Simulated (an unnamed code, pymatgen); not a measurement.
# What cell gives these lines?

The list is the powder pattern of one crystalline phase, taken with neutrons of λ = 1 Å (absorption by Ir left out). Its formula is PIr.

The pattern is calculated, not measured: kinematic powder neutron diffraction, constant wavelength, bound coherent scattering lengths of natural elements, Lorentz factor 1/(sin² θ cos θ), nuclear scattering alone (pymatgen; isotropic B of 0.3 Å² (Ir) and 0.54 Å² (P)). Listed are lines of intensity 0.1 or more between 2° and 60°.

| 2θ (°) | d (Å) | I |
| --- | --- | --- |
| 17.555 | 3.2766 | 7.0 |
| 19.910 | 2.8922 | 11.0 |
| 26.664 | 2.1683 | 100.0 |
| 28.303 | 2.0451 | 44.4 |
| 33.501 | 1.7349 | 8.1 |
| 35.540 | 1.6383 | 14.2 |
| 40.456 | 1.4461 | 21.9 |
| 41.068 | 1.4255 | 5.5 |
| 44.411 | 1.3230 | 4.8 |
| 45.482 | 1.2934 | 4.6 |
| 46.040 | 1.2786 | 34.1 |
| 49.114 | 1.2031 | 60.2 |
| 54.490 | 1.0922 | 0.8 |
| 54.927 | 1.0842 | 24.3 |
| 58.546 | 1.0226 | 10.8 |
| 58.596 | 1.0218 | 21.5 |
| 59.013 | 1.0152 | 5.9 |

Q: What are the crystal system, the lattice parameters and the possible space groups?

The lines index on tetragonal axes, where 1/d² = (h² + k²)/a² + l²/c². Least squares over the listed lines gives 1/a² = 0.119547 and 1/c² = 0.093146 Å⁻².

```
2θ (°)  1/d² obs  hkl  1/d² calc
17.555   0.09314  001    0.09315
19.910   0.11954  100    0.11955
26.664   0.21269  101    0.21269
28.303   0.23909  110    0.23909
33.501   0.33225  111    0.33224
35.540   0.37258  002    0.37258
40.456   0.47819  200    0.47819
41.068   0.49214  102    0.49213
44.411   0.57132  201    0.57133
45.482   0.59773  210    0.59773
46.040   0.61169  112    0.61168
49.114   0.69089  211    0.69088
54.490   0.83831  003    0.83831
54.927   0.85076  202    0.85077
58.546   0.95637  220    0.95637
58.596   0.95786  103    0.95786
59.013   0.97031  212    0.97032
```

Cell: a = 2.8922 Å, c = 3.2766 Å; volume 27.4 Å³.

In the true structure no condition holds for general hkl: the lattice is primitive. The space group sets no further condition on zones or rows. Absences alone leave P4, P-4, P4/m, P422, P4mm, P-42m, P-4m2 and P4/mmm; intensities must choose among them.

In the model, 1 formula unit of PIr fills the cell, 13.7 Å³ a site, density 13.52 g/cm³.

The structure behind the pattern is PIr in P4/mmm (no. 123):

| site | atom | x | y | z |
| --- | --- | --- | --- | --- |
| 1a | Ir | 0 | 0 | 0 |
| 1d | P | 1/2 | 1/2 | 1/2 |

A made-up structure: cell and coordinates come from a PBE relaxation of a made-up starting structure.

What the underlying runs cost (PIr), all on 4 threads of Arm Neoverse V2, shared host:

| program | run | level | atoms | k-mesh | cutoff | wall time |
| --- | --- | --- | --- | --- | --- | --- |
| pymatgen | neutron powder pattern | – | – | – | – | 1.3 s |
| unnamed code | cell relaxation | PBE | 2 | 10×10×6 | 420 eV | 11 s |

[Logs are printed without paths, hosts, clocks, repeated set-up lines and the standing remarks that a program may print on its own settings, such as how far it seeks lower states.]

[A formula made up here can match a known compound.]
